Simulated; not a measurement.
## NaCl (model cell, started as zinc blende): phonon inputs changed

Which inputs matter for the phonons of NaCl (model cell, started as zinc blende), and which break the run?

Calculated with an electronic-structure code; DFT PBE, scalar-relativistic, plane waves, PAW; PAW set soft_1.

The structure was built from a prototype and need not be the compound's stable phase.

### 1. The starting structure

The structure is cubic, space group F-43m (No. 216). Conventional cell: a = 6.254 Å, b = 6.254 Å, c = 6.254 Å, α = 90.00°, β = 90.00°, γ = 90.00°. Nearest to Na lie 4 Cl at 2.71 Å. Nearest to Cl lie 4 Na at 2.71 Å. Farther neighbours and most contacts between anions are not listed.

### 2. Linear response at the zone centre

The cell comes from relaxations at this level that are not shown. The zone centre comes first: it holds the modes that light can see, as far as symmetry allows. The response to a homogeneous field gives the Born charges and the dielectric tensor, and its change with displacement the Raman tensors.

Input file input.yaml:

```yaml
crystal:
  lattice:
    - [0.0, 3.1271925821, 3.1271925821]
    - [3.1271925821, 0.0, 3.1271925821]
    - [3.1271925821, 3.1271925821, 0.0]
  atoms:
    - { symbol: Na, position: [0.0, 0.0, 0.0] }
    - { symbol: Cl, position: [0.25, 0.25, 0.25] }
kpoints:
  mp_grid: { grid: [8, 8, 8] }
hamiltonian:
  xc: pbe
  pseudopotentials: { kind: paw, paw: { folder: soft_1 } }
scf:
  occupations: { method: fixed }
output:
  eigenvalues: true
phonons:
  method: dfpt
  dielectric: true
  rigid_motions: translations
  raman: true
```

On the command line:

```sh
dft run input.yaml --threads 4 --pin off --max-ram 10240MiB --backend cpu --events-out ev --progress --plain --runs-dir out
```

Numbers of over 12 decimals in the logs are rounded to 6 here.

Output:

```text
Engine: dft, x86_64-unknown-linux-gnu
Pseudopotentials: kind: paw
Pseudopotential: Na, paw, valence charge 9, recommended cutoff 420 eV (normal), soft_1/Na.paw
Pseudopotential: Cl, paw, valence charge 7, recommended cutoff 420 eV (normal), soft_1/Cl.paw
Functional definition: PBE
  parameter kappa = 0.804
  parameter beta = 0.066725
  exchange = pbe_x(kappa = kappa, mu = beta*pi^2/3)
  correlation = pbe_c(beta = beta)
Crystal: 2 atoms, lattice volume = 61.164 Å³
Basis set: ecut = 420 eV, 1243 PW (Γ), exchange–correlation on 60×60×60 points (8 copies of the dense FFT grid, shifted against one another)
Bands: 12, of which v1, the nominal top of the filled ones, is band 8 counted from 1 (7 counted from 0)
Symmetry: 24 space group operations
k-points: 95 of 512 (irreducible under 4 space group operations, time reversal used)
Non-local potential: Na, projectors of the file, l = 0: 3, l = 1: 2, l = 2: 1
Non-local potential: Cl, projectors of the file, l = 0: 2, l = 1: 2, l = 2: 1
PAW form: soft (Blöchl's): semilocal exchange-correlation on the pseudo side does not see the compensation charge
PAW one-centre angular grid: Na, 110 points (default); XC on 64 Gauss nodes
PAW one-centre angular grid: Cl, 110 points (default); XC on 64 Gauss nodes
Initial density: superposition of atomic densities (chi_scale 0.1, normalization cell, long waves kept (reshape's long-wave potential 0.00 eV rms))
Initial wavefunctions: pseudopotential atomic-orbital guess
Functional: x = pbe(κ = 0.804, μ = 0.219515), c = pbe(β = 0.066725)
SCF iter   1: F=—  HF=-2570.402735 eV  |F-HF|=—  |Δ(HF+E_count)|=         —  Δρ=6.34e-2  dr2=1.98e0  ethr=3.10e-3  ⟨swp⟩=4.9  Hψ=6611  notcnv=0  defer=175
preconditioner: auto → none  [insulator: Δε(μ)=3.860 eV  Ē_g=11.916 eV  n_scr=14 (ndim 8)  ℏωp=13.4 eV  f_vac=0.017  ε∞_Penn≈2.3]
SCF iter   2: F=—  HF=-2569.451879 eV  |F-HF|=—  |Δ(HF+E_count)|=   9.51e-1  Δρ=1.26e-2  dr2=1.43e-1  ethr=3.10e-3  ⟨swp⟩=3.0  Hψ=3324  notcnv=0  defer=99
SCF iter   3: F=—  HF=-2569.420812 eV  |F-HF|=—  |Δ(HF+E_count)|=   3.11e-2  Δρ=4.75e-3  dr2=1.46e-2  ethr=8.94e-4  ⟨swp⟩=2.9  Hψ=1971  notcnv=0  defer=184
SCF iter   4: F=—  HF=-2569.421497 eV  |F-HF|=—  |Δ(HF+E_count)|=   6.85e-4  Δρ=1.12e-3  dr2=1.40e-3  ethr=9.15e-5  ⟨swp⟩=3.5  Hψ=2025  notcnv=0  defer=188
SCF iter   5: F=—  HF=-2569.421812 eV  |F-HF|=—  |Δ(HF+E_count)|=   3.15e-4  Δρ=2.00e-4  dr2=2.22e-5  ethr=8.76e-6  ⟨swp⟩=2.8  Hψ=1909  notcnv=0  defer=188
SCF iter   6: F=—  HF=-2569.421845 eV  |F-HF|=—  |Δ(HF+E_count)|=   3.30e-5  Δρ=2.55e-5  dr2=3.32e-7  ethr=1.39e-7  ⟨swp⟩=2.0  Hψ=1884  notcnv=0  defer=188
SCF iter   7: F=—  HF=-2569.421845 eV  |F-HF|=—  |Δ(HF+E_count)|=   2.75e-7  Δρ=3.36e-6  dr2=3.46e-9  ethr=2.07e-9  ⟨swp⟩=2.7  Hψ=1715  notcnv=0  defer=109
SCF iter   8: F=-2569.421845 eV  HF=-2569.421845 eV  |F-HF|=2.96e-11  |Δ(HF+E_count)|=  1.88e-10  Δρ=3.68e-7  dr2=3.54e-11  ethr=1.00e-12  ⟨swp⟩=9.0  Hψ=9308  notcnv=0
SCF 1 converged in 8 iterations: F = -2569.421845 eV  dr2 = 3.54e-11
  greatest PAW one-centre occupation: 0.999 electrons in one spin orbital (limit 2), on the Na atom at site 0 (counted from 0), in its partial waves of l = 0
DFPT response loops at Γ: preconditioner auto → none (the input reference at scf.mixing.eps_inf says where Resta's filter doesn't serve); β = 0.50; Broyden in place of MSR1
── the response to a field inside a basis, on 8×8×8 k-points: an SCF that follows is theirs, and a resumed run solves both again ──
Bands: 9, of which v1, the nominal top of the filled ones, is band 8 counted from 1 (7 counted from 0)
k-points: 60 of 512 (irreducible under 6 space group operations, time reversal used)
Initial density: handed on by an earlier stage of this run
Initial wavefunctions: pseudopotential atomic-orbital guess (no wavefunctions were taken with the density)
Eigensolver: Dense (60 Hₖ)
SCF iter   1: F=—  HF=-2569.420402 eV  |F-HF|=—  |Δ(HF+E_count)|=         —  Δρ=7.50e-5  dr2=4.90e-7  ethr=1.00e-1
preconditioner: auto → none  [insulator: Δε(μ)=4.944 eV  Ē_g=10.489 eV  n_scr=14 (ndim 8)  ℏωp=13.4 eV  f_vac=0.258  ε∞_Penn≈2.6]
SCF iter   2: F=—  HF=-2569.420403 eV  |F-HF|=—  |Δ(HF+E_count)|=   7.22e-7  Δρ=3.39e-5  dr2=9.46e-8  ethr=3.06e-9
SCF iter   3: F=—  HF=-2569.420403 eV  |F-HF|=—  |Δ(HF+E_count)|=   2.79e-7  Δρ=7.26e-6  dr2=5.33e-9  ethr=5.91e-10
SCF iter   4: F=—  HF=-2569.420403 eV  |F-HF|=—  |Δ(HF+E_count)|=   1.11e-8  Δρ=6.34e-7  dr2=2.86e-10  ethr=3.33e-11
SCF iter   5: F=-2569.420403 eV  HF=-2569.420403 eV  |F-HF|=5.46e-12  |Δ(HF+E_count)|=  6.91e-11  Δρ=1.35e-7  dr2=8.49e-12  ethr=1.79e-12
SCF 1 converged in 5 iterations: F = -2569.420403 eV  dr2 = 8.49e-12
DFPT response loops at Γ: mixed as the last ones told, above
DFPT response loops at Γ: mixed as the last ones told, above
DFPT response loops at Γ: mixed as the last ones told, above
SCF converged after 8 iterations
Free energy (F): -2569.421845 eV
Harris-Foulkes:  -2569.421845 eV  (|F-HF|=2.96e-11)
Internal energy: -2569.421845 eV  (E = F + TS)
E sigma→0 (E₀):  -2569.421845 eV
Fermi energy:    -1.241864 eV
--- Per-component energies (eV) ---
  E_band       = -267.946188
  E_kinetic    = 266.711292
  E_local      = -1913.302849  (includes V_loc(G=0)·N_el)
  E_nonlocal   = 309.505372
  E_hartree    = 667.834652
  E_xc         = -145.246800
  E_vxc        = -164.999387  (∫ρ·V_xc dr)
  E_paw        = -952.474834  (= ΣΔE_a)
  E_vpaw       = -101.530124  (= ΣTr[D̂ρ^β])
  E_aug_tail   = 0.000087  (compensation charges beyond the density's cutoff)
  E_ewald      = -802.448765
  E_smearing   = -0.000000  (= −TS)
  E_closure    = -0.000000  (closes the sum)
  Σ components = -2569.421845   (vs F -2569.421845, Δ=0.00e0)
--- Band table (eV; the first three rows and the last of 95) ---
  k-point 0: bands = [... 4 lower, -13.3188, -1.2419, -1.2419, -1.2419, 3.6083, 9.7896, 9.7896, 9.7896]
  k-point 1: bands = [... 4 lower, -13.3005, -1.4235, -1.2552, -1.2552, 3.9544, 9.4076, 9.8850, 9.8850]
  k-point 2: bands = [... 4 lower, -13.2560, -1.7998, -1.2870, -1.2870, 4.7822, 8.6506, 9.7640, 9.7640]
  k-point 94: bands = [... 4 lower, -13.1514, -1.8845, -1.8254, -1.5678, 6.5494, 8.2309, 8.5535, 9.1930]
--- Phonons (Γ-DFPT): 2 representative perturbations + reference, on 95 of 512 k-points (Σ response iterations 6) ---
  k mesh reduced under 4 symmetry operations, with k and −k counted as one. Each operation leaves every solved perturbation unchanged. A smaller set is not considered because the run solves the response to a homogeneous field
  ASR residual: 8.407e-4 → 0.000e0 eV/Å²; symmetrization residual: 1.133e-7 eV/Å²
  ASR residual per site (eV/Å²): 8.41e-4 2.47e-4
  Γ frequencies (cm⁻¹): 0.00 0.00 0.00 184.65 184.65 184.65
  ε∞ (high-frequency dielectric tensor):
        2.074232     0.000000    -0.000000
       -0.000000     2.074232     0.000000
        0.000000     0.000000     2.074232
  ε⁰ (static dielectric tensor: ions relaxed, cell fixed):
        3.803834    -0.000000     0.000000
       -0.000000     3.803834     0.000000
        0.000000     0.000000     3.803834
  ε⁰ − ε∞ (ionic part):
        1.729602    -0.000000     0.000000
       -0.000000     1.729602     0.000000
        0.000000     0.000000     1.729602
  softest optical mode at Γ: 184.65 cm⁻¹; the repairs (sum rule, projections) moved no ω² at Γ by more than (3.15 cm⁻¹)²
  Born effective charges Z* (e; rows j = field, columns β = displacement):
    site 0:
         1.01107   -0.00000    0.00000
         0.00000    1.01107   -0.00000
         0.00000   -0.00000    1.01107
    site 1:
        -1.01107    0.00000   -0.00000
         0.00000   -1.01107    0.00000
        -0.00000    0.00000   -1.01107
  Z* charge neutrality: 4.097e-5 e pre-enforcement
  k-mesh period / interband length: 35.4 Å / 1.14 Å = 30.92 at k = (0.0000, 0.0000, 0.0000), direct gap 4.850 eV — 14 or more, which is no proof of convergence
  Raman tensors (in the event stream and the table raman_tensors.tsv): an entry may err by 4.4e-3 Å², one of the second-order susceptibility by 4.3e-3 pm/V (basis, points and sum rule); their sum over the sites missed zero by 2.329e-4 Å² ahead of its enforcement
  optical modes at Γ without the LO–TO term, one row a degenerate level:
      ω (cm⁻¹)  modes    IR ((D/Å)²/amu)  static Raman (Å⁴/amu)  depolarisation
        184.65      3             5.0734                 0.0996           0.750
  optical modes at Γ + LO–TO along q̂ = [1.0000, 0.0000, 0.0000]:
      ω (cm⁻¹)  modes    IR ((D/Å)²/amu)  static Raman (Å⁴/amu)  depolarisation
        184.65      2             3.3823                 0.0664           0.750
        250.05      1             1.6911                 0.0428           0.750
  optical modes at Γ + LO–TO along q̂ = [0.0000, 1.0000, 0.0000]:
      ω (cm⁻¹)  modes    IR ((D/Å)²/amu)  static Raman (Å⁴/amu)  depolarisation
        184.65      2             3.3823                 0.0664           0.750
        250.05      1             1.6911                 0.0428           0.750
  optical modes at Γ + LO–TO along q̂ = [0.0000, 0.0000, 1.0000]:
      ω (cm⁻¹)  modes    IR ((D/Å)²/amu)  static Raman (Å⁴/amu)  depolarisation
        184.65      2             3.3823                 0.0664           0.750
        250.05      1             1.6911                 0.0428           0.750
```

Run time: 32 s. Hardware: 4 threads of Intel Xeon Platinum 8488C (Sapphire Rapids), shared host; peak memory 0.81 GiB.

The column dr2 measures how far the density is from self-consistency, as an energy; F and HF (Harris–Foulkes) agree once it is small.

This step gave:

```yaml
gap_on_the_k_mesh: 4.850 eV
volume_per_atom: 30.58 Å³
sum_rule_residual_before_enforcement: 8.41e-4 eV/Å²
miss_of_the_charge_sum_rule: 4.10e-5 e
point_group: -43m
highest_optical_mode_at_the_zone_centre_no_lo_to_term: 184.7 cm⁻¹
lowest_optical_zone_centre_mode: 184.7 cm⁻¹
mean_high_frequency_dielectric_constant: 2.074
largest_born_charge_third_of_the_trace: 1.011 e
mean_static_dielectric_constant: 3.804
top_of_the_zone_centre_spectrum_with_the_field: 250.1 cm⁻¹
```

Without the LO-TO term. Patterns of degenerate modes are one choice out of their space. The modes at Γ (shares of kinetic energy by element, %):

| mode | frequency (cm⁻¹) | symmetry | Na % | Cl % |
| --- | --- | --- | --- | --- |
| 1 | 0.0 | acoustic | 39 | 61 |
| 2 | 0.0 | acoustic | 39 | 61 |
| 3 | 0.0 | acoustic | 39 | 61 |
| 4 | 184.7 | T2 | 61 | 39 |
| 5 | 184.7 | T2 | 61 | 39 |
| 6 | 184.7 | T2 | 61 | 39 |

Displacements in mode 5 (184.7 cm⁻¹), the largest set to 1:
```
Na1  0.00  1.00 -0.01
Cl2  0.00 -0.65  0.01
```

Before it was imposed, the acoustic sum rule was missed by 8.4e-4 eV/Å² and the charge sum rule by 4.1e-5 e. Small misses are needed for a sound result but don't prove that mesh and cutoff are converged. The lowest optical mode is real, 185 cm⁻¹.

### 3. Response at finite wavevector

Stability and thermal properties need the whole zone. Linear response on a 4×4×4 q mesh gives force constants as far as a supercell of that size would, and the tensors from the zone-centre run are typed in so that the long-range dipole term is interpolated apart.

input.yaml, the sections that differ from step 2:

```yaml
phonons:
  method: dfpt
  qmesh: [4, 4, 4]
  temperatures: { t_max: 1000, t_step: 50 }
  qpath:
    path:
      - [[0.0, 0.0, 0.0], [-0.5, -0.5, 0.0], [-0.375, -0.375, 0.25]]
      - [[-0.375, 0.0, 0.375], [0.0, 0.0, 0.0], [0.0, 0.0, 0.5], [-0.5, -0.25, 0.25], [-0.5, -0.5, 0.0]]
    npoints: 10
  non_analytic_term:
    high_frequency_dielectric_tensor: [[2.0742, 0.0, 0.0], [0.0, 2.0742, 0.0], [0.0, 0.0, 2.0742]]
    born_effective_charges:
      - { species: Na, tensor: [[1.0111, 0.0, 0.0], [0.0, 1.0111, 0.0], [0.0, 0.0, 1.0111]] }
      - { species: Cl, tensor: [[-1.0111, 0.0, 0.0], [0.0, -1.0111, 0.0], [0.0, 0.0, -1.0111]] }
    source: "zone-centre run at this cell"
# crystal, kpoints, hamiltonian, scf, output: as in step 2
```

Output:

```text
Warning: phonons: the dynamical matrix that this run interpolates holds no multipole term above the dipole-dipole one, and a site of this crystal is no centre of inversion, so its interpolated transverse optical and acoustic branches and sound speeds can stay off near Gamma, and the density of states and the thermodynamics with them. What a run solves at a wave vector of phonons.qpoints, Gamma apart, where the deck admits one, is free of this, and under fd what a larger phonons.supercell samples
[...]
Crystal: 2 atoms, lattice volume = 61.164 Å³
Basis set: ecut = 420 eV, 1243 PW (Γ), exchange–correlation on 60×60×60 points (8 copies of the dense FFT grid, shifted against one another)
Bands: 12, of which v1, the nominal top of the filled ones, is band 8 counted from 1 (7 counted from 0)
Symmetry: 24 space group operations
k-points: 29 of 512 (time reversal used)
[...]
SCF iter   1: F=—  HF=-2570.402646 eV  |F-HF|=—  |Δ(HF+E_count)|=         —  Δρ=6.34e-2  dr2=1.98e0  ethr=3.10e-3  ⟨swp⟩=4.9  Hψ=2018  notcnv=0  defer=51
[...]
SCF iter   9: F=-2569.421845 eV  HF=-2569.421845 eV  |F-HF|=0.00e0  |Δ(HF+E_count)|=  1.00e-11  Δρ=5.63e-8  dr2=8.91e-13  ethr=1.00e-12  ⟨swp⟩=9.5  Hψ=2399  notcnv=0
SCF 1 converged in 9 iterations: F = -2569.421845 eV  dr2 = 8.91e-13
[...]
NSCF: frozen V_eff on 29 k-points
[...]
DFPT response loops at q = (0, 0, 0) (fractional): preconditioner auto → none (the input reference at scf.mixing.eps_inf says where Resta's filter doesn't serve); β = 0.50; Broyden in place of MSR1
[...]
SCF converged after 9 iterations
Free energy (F): -2569.421845 eV
[...]
Internal energy: -2569.421845 eV  (E = F + TS)
E sigma→0 (E₀):  -2569.421845 eV
Fermi energy:    -1.241862 eV
[...]
--- Band table (eV; the first three rows and the last of 29) ---
  k-point 0: bands = [... 4 lower, -13.3188, -1.2419, -1.2419, -1.2419, 3.6083, 9.7896, 9.7896, 9.7896]
  k-point 1: bands = [... 4 lower, -13.3005, -1.4235, -1.2552, -1.2552, 3.9544, 9.4076, 9.8850, 9.8850]
  k-point 2: bands = [... 4 lower, -13.2560, -1.7998, -1.2870, -1.2870, 4.7822, 8.6506, 9.7640, 9.7640]
  k-point 28: bands = [... 4 lower, -13.1514, -1.8845, -1.8254, -1.5678, 6.5494, 8.2309, 8.5535, 9.1930]
--- Phonons (Γ-DFPT): 2 representative perturbations + reference (Σ response iterations 6) ---
  ASR residual: 2.850e-4 → 0.000e0 eV/Å²; symmetrization residual: 2.526e-7 eV/Å²
  ASR residual per site (eV/Å²): 2.85e-4 1.23e-5
  Γ frequencies (cm⁻¹): 0.00 0.00 0.00 184.65 184.65 184.65
--- Phonons (arbitrary-q DFPT): 8 irreducible q on the 4×4×4 mesh ---
  q = [0.0000, 0.0000, 0.0000] (star 1, of the zone-centre solve; hermiticity 2.89e-7, symmetrization 2.87e-12): -0.00 -0.00 -0.00 184.65 184.65 184.65
  q = [0.0000, 0.0000, 0.2500] (star 8, 2 solved perturbations on 288 of 512 k-point pairs; hermiticity 1.82e-6, symmetrization 2.18e-12): 28.05 28.05 92.79 184.60 184.60 231.62
[...]
q = [0.0000, 0.2500, 0.2500] (star 6, 4 solved perturbations in 528 linear systems a pass and spin channel, the states on 164 of 512 k-point pairs; hermiticity 4.51e-7, symmetrization 7.40e-13): 47.79 47.79 89.52 185.01 185.01 231.92
[...]
sum rule: each row above includes the acoustic sum rule's correction from the zone centre's row sums; it moved no ω² by more than (1.84 cm⁻¹)²
  mesh force constants: q→R imaginary residual 1.73e-18; ASR residual 2.850e-4 → 0.000e0 eV/Å²; symmetrization residual 8.882e-16 eV/Å²
  interpolated dispersion: 63 rows × 6 modes
  density of states and harmonic sums: on the 20×20×20 q-mesh, interpolated from the force constants of a 4×4×4 supercell (with the dipole–dipole term of supplied tensors)
  largest difference from the sums on the solved wave vectors: F 1.14e-2 eV, S 1.55e-5 and C_V 4.00e-6 eV/K
  zero-point energy: 0.050914 eV/cell   skipped modes (ω ≤ 0): 3   left out of the sums: 6.25e-5 of the cell's modes: C_V's classical limit lies that fraction below 3 k_B per atom; for a crystal, a wire or a layer, F and S can be off by more, and a phonons.interpolated_qmesh denser along its periods is the remedy for the sampling
```

It took 46 s on 4 threads; peak memory 1.1 GiB; 2.9 min of CPU time.

This step gave:

```
sum-rule residual before enforcement                       : 2.85e-4 eV/Å²
lowest frequency on the path                               : 0 cm⁻¹
highest frequency on the path or at a solved wavevector    : 250.1 cm⁻¹
mean frequency                                             : 136.9 cm⁻¹
Debye temperature (second moment)                          : 279 K
logarithmic mean frequency                                 : 118.3 cm⁻¹
lowest mode on the q mesh (acoustic modes at Γ apart)      : 28.05 cm⁻¹
zero-point energy per atom                                 : 25.46 meV
heat capacity at 300 K                                     : 23.90 J/(mol atoms K)
vibrational entropy at 300 K                               : 39.62 J/(mol atoms K)
edges of the widest gap between branches, on path and mesh : 156.8, 175.1 cm⁻¹
```

Frequencies (cm⁻¹) solved at each irreducible wavevector; negative means imaginary. Frequencies by wavevector, by row:

| q in reciprocal lattice units | star | mode 1 | mode 2 | mode 3 | mode 4 | mode 5 | mode 6 |
| --- | --- | --- | --- | --- | --- | --- | --- |
| 0 0 0 | 1 | 0 | 0 | 0 | 184.7 | 184.7 | 184.7 |
| 0 0 0.25 | 8 | 28.1 | 28.1 | 92.8 | 184.6 | 184.6 | 231.6 |
| 0 0 -0.5 | 4 | 39.3 | 39.3 | 156.8 | 184.6 | 184.6 | 193.3 |
| 0 0.25 0.25 | 6 | 47.8 | 47.8 | 89.5 | 185 | 185 | 231.9 |
| 0 0.25 -0.5 | 24 | 56.4 | 82.6 | 137.1 | 184.6 | 186.8 | 196.1 |
| 0 0.25 -0.25 | 12 | 41.8 | 86.1 | 119.6 | 184.1 | 188.9 | 204.1 |
| 0 -0.5 -0.5 | 3 | 68.8 | 68.8 | 154.4 | 184.7 | 184.7 | 192.9 |
| 0.25 -0.5 -0.25 | 6 | 86 | 90.4 | 144.2 | 175.1 | 186.8 | 188.4 |

Symmetry leaves 8 wavevectors to solve. The lowest mode among them, the acoustic zeros apart, lies at q = (0, 0, 0.25) and is real, 28.1 cm⁻¹.

[end of part 1 of 2]

[Logs are printed without paths, hosts, clocks, repeated set-up lines and the standing remarks that a program may print on its own settings, such as how far it seeks lower states.]

[Hosts, paths, dates, database ids (printed as entryN), source tags and the programs' standing remarks are cut or masked in the printed files.]
